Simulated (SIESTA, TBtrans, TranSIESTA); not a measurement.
**Transport through CO in line between two Os chains (relaxed at zero bias, lead layers held)**

Aim: the current through CO in line between two Os chains (relaxed at zero bias, lead layers held) as the bias grows, with the potential solved under bias. The current runs along the third cell vector; the first and last atoms are layers of the leads.

Main program and level: SIESTA 5.4.2, TranSIESTA 5.4.2 and TBtrans 5.4.2; PBE, numerical atomic orbitals (DZP), PseudoDojo norm-conserving files converted to PSML; Green functions with half-infinite leads, in the first sound run; inputs show where later runs differ.

## 1. Starting point

The cell holds 14 atoms: 12 Os, 1 C and 1 O. Its edges and angles: a = 9.000 Å, b = 9.000 Å, c = 29.627 Å, α = 90.0°, β = 90.0°, γ = 90.0°. Regions: left electrode layer, 4 atoms (4 Os); scattering region, 6 atoms (4 Os, 1 C and 1 O); right electrode layer, 4 atoms (4 Os). Vacuum lies along a and b. The structure's axis is c.

## 2. Relaxing the channel

Contact distances set the coupling to the leads, so they are relaxed before any transport step; the lead layers are held so that they stay copies of the electrode cell.

Contents of RELAX.fdf:

```
SystemLabel RELAX
NumberOfAtoms 14
NumberOfSpecies 3
%block ChemicalSpeciesLabel
  1 76 Os
  2 6 C
  3 8 O
%endblock ChemicalSpeciesLabel
LatticeConstant 1.0 Ang
%block LatticeVectors
  9.000000 0.000000 0.000000
  0.000000 9.000000 0.000000
  0.000000 0.000000 29.626900
%endblock LatticeVectors
AtomicCoordinatesFormat Ang
%block AtomicCoordinatesAndAtomicSpecies
  4.500000 4.500000 1.140000 1
  4.500000 4.500000 3.420000 1
  4.500000 4.500000 5.700000 1
  4.500000 4.500000 7.980000 1
  4.500000 4.500000 10.260000 1
  4.500000 4.500000 12.540000 1
  4.500000 4.500000 14.288500 2
  4.500000 4.500000 15.448500 3
  4.500000 4.500000 17.086900 1
  4.500000 4.500000 19.366900 1
  4.500000 4.500000 21.646900 1
  4.500000 4.500000 23.926900 1
  4.500000 4.500000 26.206900 1
  4.500000 4.500000 28.486900 1
%endblock AtomicCoordinatesAndAtomicSpecies
XC.Functional GGA
XC.Authors PBE
PAO.BasisSize DZP
PAO.EnergyShift 0.01 Ry
PAO.SplitNorm 0.15
Mesh.Cutoff 300 Ry
ElectronicTemperature 800 K
Spin non-polarized
MaxSCFIterations 100
SCF.MustConverge false
SCF.DM.Tolerance 0.0002
SCF.H.Tolerance 0.002 eV
SCF.Mixer.Method Pulay
SCF.Mixer.Weight 0.1
SCF.Mixer.History 10
WriteMullikenPop 1
%block kgrid.MonkhorstPack
  1 0 0 0.0
  0 1 0 0.0
  0 0 4 0.0
%endblock kgrid.MonkhorstPack
MD.TypeOfRun Broyden
MD.Steps 40
MD.MaxForceTol 0.05 eV/Ang
MD.MaxDispl 0.15 Ang
Geometry.Must.Converge false
WriteForces true
WriteMDXmol true
%block Geometry.Constraints
  atom [1 -- 4]
  atom [11 -- 14]
%endblock Geometry.Constraints
```

Launch:

```bash
$ OMP_NUM_THREADS=1 mpirun -n 4 siesta RELAX.fdf > relax.out
```

Output:

```text
[set-up: chosen lines alone; mixer, timer, moment and ruler lines and repeats of a warning are left out throughout]
                           *  WELCOME TO SIESTA  *
reinit: Reading from file RELAX.fdf
reinit: System Label: RELAX
Semicore shell(s) with  8 electrons included in the valence for Os
%block PAO.Basis                 # Define Basis set
# WARNING: This information might be incomplete!
Os                    5                    # Species label, number of l-shells
 n=5   0   1                         # n, l, Nzeta
   2.625
   1.000
 n=6   0   2                         # n, l, Nzeta
   6.445      4.724
   1.000      1.000
 n=5   1   1                         # n, l, Nzeta
   3.094
   1.000
 n=6   1   1                         # n, l, Nzeta
   6.445
   1.000
 n=5   2   2                         # n, l, Nzeta
   5.057      3.452
   1.000      1.000
C                     2                    # Species label, number of l-shells
 n=2   0   2                         # n, l, Nzeta
   4.484      3.048
   1.000      1.000
 n=2   1   2 P   1                   # n, l, Nzeta, Polarization, NzetaPol
   5.436      3.692
   1.000      1.000
O                     2                    # Species label, number of l-shells
 n=2   0   2                         # n, l, Nzeta
   3.532      2.299
   1.000      1.000
 n=2   1   2 P   1                   # n, l, Nzeta, Polarization, NzetaPol
   4.300      2.782
   1.000      1.000
%endblock PAO.Basis
siesta: System type = chain
initatomlists: Number of atoms, orbitals, and projectors:     14   254   405
redata: Spin configuration                          = none
redata: Mesh Cutoff                                 =   300.0000 Ry
redata: Max. number of SCF Iter                     =      100
Total number of electrons:   202.000000
siesta: k-grid: Number of k-points = 3
  [ 1 -- 4 ]
  [ 11 -- 14 ]
                        Begin Broyden opt. move =      0
Attempting to read DM from file... Failed...
InitMesh: MESH = 96 x 96 x 320 = 2949120
InitMesh: Mesh cutoff (required, used) =   300.000   314.456 Ry
[...]
iscf     Eharris(eV)        E_KS(eV)     FreeEng(eV)     dDmax    Ef(eV) dHmax(eV)
   scf:    1   -33440.986694   -33534.221976   -33534.673590  1.223602 -2.434156 19.765323
   scf:    2   -32680.695235   -33290.278618   -33290.817955  2.024091 -2.975871 80.377655
   scf:    3   -33270.560253   -33509.348929   -33509.828442  1.600632 -2.984802 30.721365
   scf:    4   -33464.919098   -33525.939618   -33526.395383  1.018561 -3.137770 22.574050
   scf:    5   -33488.739725   -33538.889809   -33539.368770  0.687671 -3.315936 20.399440
   scf:    6   -33508.851859   -33549.820795   -33550.372574  0.425276 -3.701123 14.876482
   scf:    7   -33549.410917   -33556.776938   -33557.408165  0.384414 -3.867993 13.099474
   scf:    8   -33547.228424   -33560.169899   -33560.795101  0.368973 -4.052707  9.089916
   scf:    9   -33559.804407   -33562.310065   -33562.924109  0.161109 -4.205237  7.336241
   scf:   10   -33565.130357   -33564.668603   -33565.298555  0.141530 -4.211121  3.165393
   scf:   11   -33565.323358   -33565.304015   -33565.939968  0.053947 -4.217578  0.729819
   scf:   12   -33565.191249   -33565.311913   -33565.943053  0.032447 -4.213121  1.474946
[... 329 or more further cycles, with the geometry moves between them ...]
   scf:    1   -33567.512092   -33567.536652   -33568.133182  0.008035 -4.140925  0.480084
   scf:    2   -33309.888794   -33481.979442   -33482.587499  0.752860 -4.164083 36.438791
   scf:    3   -33567.515412   -33567.541286   -33568.138008  0.748977 -4.141422  0.383883
   scf:    4   -33567.538508   -33567.544782   -33568.141679  0.007524 -4.141736  0.312730
   scf:    5   -33567.541338   -33567.545333   -33568.142412  0.003720 -4.141882  0.250330
   scf:    6   -33567.548187   -33567.548635   -33568.145928  0.004800 -4.142066  0.042046
   scf:    7   -33567.548639   -33567.548748   -33568.146072  0.001327 -4.142013  0.024344
   scf:    8   -33567.548770   -33567.548772   -33568.146087  0.000682 -4.142019  0.013493
   scf:    9   -33567.548805   -33567.548795   -33568.146094  0.000362 -4.142048  0.005980
   scf:   10   -33567.548786   -33567.548792   -33568.146096  0.000180 -4.142058  0.003919
   scf:   11   -33567.548803   -33567.548799   -33568.146096  0.000177 -4.142073  0.002701
   scf:   12   -33567.548799   -33567.548799   -33568.146097  0.000108 -4.142098  0.001548
SCF Convergence by DM+H criterion
max |DM_out - DM_in|         :     0.0001083818
max |H_out - H_in|      (eV) :     0.0015480612
SCF cycle converged after 12 iterations
[...]
siesta: E_KS(eV) =           -33567.5488
[...]
Max    0.004341    constrained
[...]
outcoor: Relaxed atomic coordinates (Ang):
[...]
siesta: Final energy (eV):
siesta:  Band Struct. =   -6471.311996
siesta:       Kinetic =    9633.416602
siesta:       Hartree =   24966.668271
siesta:         Edftu =       0.000000
siesta:       Eso     =       0.000000
siesta:    Ext. field =       0.000000
siesta:         Exch. =   -6457.177464
siesta:         Corr. =    -423.856834
siesta:     Bulk bias =       0.000000
siesta:   Exch.-corr. =   -6881.034298
siesta:  Ion-electron =  -61256.856102
siesta:       Ion-ion =     -29.743272
siesta:       Ekinion =       0.000000
siesta: D3 dispersion =       0.000000
siesta:         Total =  -33567.548799
siesta:         Fermi =      -4.142098
siesta: Atomic forces (eV/Ang):
siesta:      1    0.000001    0.000000    0.642015
siesta:      2   -0.000001    0.000001   -0.429096
siesta:      3    0.000000   -0.000001   -0.397004
siesta:      4    0.000000    0.000001   -1.744073
siesta:      5   -0.000000   -0.000003   -0.000149
siesta:      6    0.000000    0.000005   -0.001114
siesta:      7   -0.000000   -0.000003    0.004341
siesta:      8   -0.000000   -0.000000    0.004225
siesta:      9    0.000002    0.000001   -0.004159
siesta:     10   -0.000002   -0.000001    0.000522
siesta:     11    0.000002    0.000001    1.179008
siesta:     12   -0.000001   -0.000001    1.162366
siesta:     13    0.000001    0.000001    0.293961
siesta:     14   -0.000001   -0.000001   -0.741459
siesta: ----------------------------------------
siesta:    Tot    0.000000   -0.000000   -0.030615
[...]
WARNING: BASIS_ENTHALPY and BASIS_HARRIS_ENTHALPY files are deprecated. They will be removed in future releases.
[...]
Mulliken Atomic Populations:
Atom #   charge [q] valence [e]  Species
     1    -0.008876   16.008876  Os
     2     0.018895   15.981105  Os
     3    -0.022210   16.022210  Os
     4     0.017464   15.982536  Os
     5    -0.048529   16.048529  Os
     6     0.083821   15.916179  Os
     7    -0.306538    4.306538  C
     8     0.088599    5.911401  O
     9     0.215117   15.784883  Os
    10    -0.023170   16.023170  Os
    11    -0.013898   16.013898  Os
    12    -0.010352   16.010352  Os
    13     0.016525   15.983475  Os
    14    -0.006847   16.006847  Os
--------------------
 Total     0.000000
[...]
Job completed
Job completed
```

Run time: 3.8 min. Hardware: 4 MPI ranks of Arm Neoverse V2, shared host; peak memory 1.1 GiB.

Relaxation path:

| step | energy less that of the first step (eV) |
| --- | --- |
| 1 | 0.0000 |
| 2 | -0.9660 |
| 3 | -2.0197 |
| 4 | -2.1188 |
| 5 | -2.1486 |
| 6 | -2.1630 |
| 7 | -2.1647 |
| 8 | -2.1010 |
| 9 | -2.1553 |
| 10 | -2.1543 |
| 11 | -2.1633 |
| 12 | -2.1594 |
| 13 | -2.1598 |
| 14 | -2.1658 |

The atoms that moved most (Å):

| atom | dx | dy | dz | length |
| --- | --- | --- | --- | --- |
| Os9 | 0.000 | 0.000 | 0.237 | 0.237 |
| Os6 | 0.000 | 0.000 | -0.160 | 0.160 |
| Os5 | 0.000 | 0.000 | -0.117 | 0.117 |
| C7 | 0.000 | 0.000 | -0.111 | 0.111 |
| Os10 | 0.000 | 0.000 | 0.104 | 0.104 |
| O8 | 0.000 | 0.000 | -0.055 | 0.055 |

The relaxed structure:

```xyz
14
Lattice="9.0000 0.0000 0.0000 0.0000 9.0000 0.0000 0.0000 0.0000 29.6269" Properties=species:S:1:pos:R:3
Os    4.5000    4.5000    1.1400
Os    4.5000    4.5000    3.4200
Os    4.5000    4.5000    5.7000
Os    4.5000    4.5000    7.9800
Os    4.5000    4.5000   10.1428
Os    4.5000    4.5000   12.3799
C     4.5000    4.5000   14.1779
O     4.5000    4.5000   15.3934
Os    4.5000    4.5000   17.3238
Os    4.5000    4.5000   19.4709
Os    4.5000    4.5000   21.6469
Os    4.5000    4.5000   23.9269
Os    4.5000    4.5000   26.2069
Os    4.5000    4.5000   28.4869
```

Numbers from this step:

```yaml
free_energy: -33568.1461 eV
fermi_energy: -4.142 eV
orbitals: 254
largest_force_component_on_a_free_atom: 0.004341 eV/Å
geometry_steps: 15
```

The path lists 14 of the run's 15 geometries; the energy of the last one is missing from the table. From the first geometry to the last the energy changes by -2.17 eV.

## 3. The electrode

This step: PBE, numerical atomic orbitals (DZP), PseudoDojo norm-conserving files converted to PSML; periodic bulk run (SIESTA 5.4.2).

System of this step: principal layer of the lead. The cell holds 4 atoms: 4 Os. Its edges and angles: a = 9.000 Å, b = 9.000 Å, c = 9.120 Å, α = 90.0°, β = 90.0°, γ = 90.0°. Vacuum lies along a and b. The structure's axis is c.

First the electrode alone: a periodic run of one principal layer, saved for the self-energies. Its Fermi level is the reference for all that follows.

Contents of ELEC.fdf:

```
SystemLabel ELEC
NumberOfAtoms 4
NumberOfSpecies 3
%block ChemicalSpeciesLabel
  1 76 Os
  2 6 C
  3 8 O
%endblock ChemicalSpeciesLabel
LatticeConstant 1.0 Ang
%block LatticeVectors
  9.000000 0.000000 0.000000
  0.000000 9.000000 0.000000
  0.000000 0.000000 9.120000
%endblock LatticeVectors
AtomicCoordinatesFormat Ang
%block AtomicCoordinatesAndAtomicSpecies
  4.500000 4.500000 1.140000 1
  4.500000 4.500000 3.420000 1
  4.500000 4.500000 5.700000 1
  4.500000 4.500000 7.980000 1
%endblock AtomicCoordinatesAndAtomicSpecies
XC.Functional GGA
XC.Authors PBE
PAO.BasisSize DZP
PAO.EnergyShift 0.01 Ry
PAO.SplitNorm 0.15
Mesh.Cutoff 300 Ry
ElectronicTemperature 300 K
Spin non-polarized
MaxSCFIterations 200
SCF.MustConverge true
SCF.DM.Tolerance 0.0001
SCF.H.Tolerance 0.001 eV
SCF.Mixer.Method Pulay
SCF.Mixer.Weight 0.1
SCF.Mixer.History 10
WriteMullikenPop 1
%block kgrid.MonkhorstPack
  1 0 0 0.0
  0 1 0 0.0
  0 0 34 0.0
%endblock kgrid.MonkhorstPack
Diag.ParallelOverK true
TS.HS.Save true
TS.DE.Save true
```

Launch:

```bash
$ OMP_NUM_THREADS=1 mpirun -n 4 siesta ELEC.fdf > main.lead.out
```

Output:

```text
[set-up: chosen lines alone; mixer, timer, moment and ruler lines and repeats of a warning are left out throughout]
                           *  WELCOME TO SIESTA  *
reinit: Reading from file ELEC.fdf
reinit: System Label: ELEC
Semicore shell(s) with  8 electrons included in the valence for Os
%block PAO.Basis                 # Define Basis set
# WARNING: This information might be incomplete!
Os                    5                    # Species label, number of l-shells
 n=5   0   1                         # n, l, Nzeta
   2.625
   1.000
 n=6   0   2                         # n, l, Nzeta
   6.445      4.724
   1.000      1.000
 n=5   1   1                         # n, l, Nzeta
   3.094
   1.000
 n=6   1   1                         # n, l, Nzeta
   6.445
   1.000
 n=5   2   2                         # n, l, Nzeta
   5.057      3.452
   1.000      1.000
C                     2                    # Species label, number of l-shells
 n=2   0   2                         # n, l, Nzeta
   4.484      3.048
   1.000      1.000
 n=2   1   2 P   1                   # n, l, Nzeta, Polarization, NzetaPol
   5.436      3.692
   1.000      1.000
O                     2                    # Species label, number of l-shells
 n=2   0   2                         # n, l, Nzeta
   3.532      2.299
   1.000      1.000
 n=2   1   2 P   1                   # n, l, Nzeta, Polarization, NzetaPol
   4.300      2.782
   1.000      1.000
%endblock PAO.Basis
siesta: System type = chain
initatomlists: Number of atoms, orbitals, and projectors:      4    76   128
redata: Spin configuration                          = none
redata: Mesh Cutoff                                 =   300.0000 Ry
redata: Max. number of SCF Iter                     =      200
Total number of electrons:    64.000000
siesta: k-grid: Number of k-points = 18
Attempting to read DM from file... Failed...
InitMesh: MESH = 96 x 96 x 96 = 884736
InitMesh: Mesh cutoff (required, used) =   300.000   306.235 Ry
[...]
iscf     Eharris(eV)        E_KS(eV)     FreeEng(eV)     dDmax    Ef(eV) dHmax(eV)
   scf:    1   -10966.601297   -10981.471711   -10981.492714  0.848237 -2.391287  8.787358
   scf:    2   -10985.124732   -10983.379779   -10983.400747  0.152729 -2.848530  6.635862
   scf:    3   -10986.956484   -10985.843724   -10985.864916  0.409640 -4.259028  0.325378
   scf:    4   -10985.848103   -10985.848285   -10985.869934  0.015498 -4.318267  0.195602
   scf:    5   -10985.851679   -10985.851313   -10985.874363  0.033090 -4.199264  0.063079
   scf:    6   -10985.850925   -10985.851158   -10985.874086  0.003527 -4.187109  0.101585
   scf:    7   -10985.853691   -10985.852653   -10985.874854  0.007551 -4.217984  0.018172
   scf:    8   -10985.852549   -10985.852601   -10985.874872  0.000278 -4.217786  0.015930
   scf:    9   -10985.852238   -10985.852425   -10985.874887  0.000703 -4.218008  0.008508
   scf:   10   -10985.852511   -10985.852470   -10985.874893  0.000674 -4.220973  0.000301
   scf:   11   -10985.852473   -10985.852471   -10985.874893  0.000011 -4.220996  0.000289
SCF Convergence by DM+H criterion
max |DM_out - DM_in|         :     0.0000108710
max |H_out - H_in|      (eV) :     0.0002887674
SCF cycle converged after 11 iterations
[...]
siesta: E_KS(eV) =           -10985.8525
[...]
Max    0.000000    constrained
[...]
siesta: Final energy (eV):
siesta:  Band Struct. =   -2105.580861
siesta:       Kinetic =    3068.391021
siesta:       Hartree =    7968.968961
siesta:         Edftu =       0.000000
siesta:       Eso     =       0.000000
siesta:    Ext. field =       0.000000
siesta:         Exch. =   -2098.014127
siesta:         Corr. =    -137.199423
siesta:     Bulk bias =       0.000000
siesta:   Exch.-corr. =   -2235.213551
siesta:  Ion-electron =  -19583.202087
siesta:       Ion-ion =    -204.796815
siesta:       Ekinion =       0.000000
siesta: D3 dispersion =       0.000000
siesta:         Total =  -10985.852471
siesta:         Fermi =      -4.220996
[...]
WARNING: BASIS_ENTHALPY and BASIS_HARRIS_ENTHALPY files are deprecated. They will be removed in future releases.
[...]
Mulliken Atomic Populations:
Atom #   charge [q] valence [e]  Species
     1    -0.000000   16.000000  Os
     2     0.000000   16.000000  Os
     3    -0.000000   16.000000  Os
     4     0.000000   16.000000  Os
--------------------
 Total    -0.000000
[...]
Job completed
Job completed
```

The job ended after 3.9 s (4 MPI ranks; peak memory 0.76 GiB).

This step gave:

| Quantity | Value |
| --- | --- |
| free energy | -10985.8749 eV |
| Fermi energy | -4.221 eV |
| orbitals | 76 |
| largest coupling past the next principal layer | 0 eV |

SIESTA lists orbital radii in bohr. The longest on the lead's atoms, 6.45 bohr, is 3.41 Å, so two such orbitals overlap up to 6.82 Å; the nearest atoms of layers two apart are 11.40 Å apart. The projectors of the pseudopotentials let the Hamiltonian reach a little farther than the overlap.

A principal layer may touch only the next one. The stored Hamiltonian has no element past the next layer.

(Part 1 of 5 ends here.)

[Logs are printed without paths, hosts, clocks, repeated set-up lines and the standing remarks that a program may print on its own settings, such as how far it seeks lower states.]

[Hosts, paths, dates, database ids (printed as entryN), source tags and the programs' standing remarks are cut or masked in the printed files.]

[The hand estimate by Mott's formula is printed only where it lies within 25 % of the full integral.]
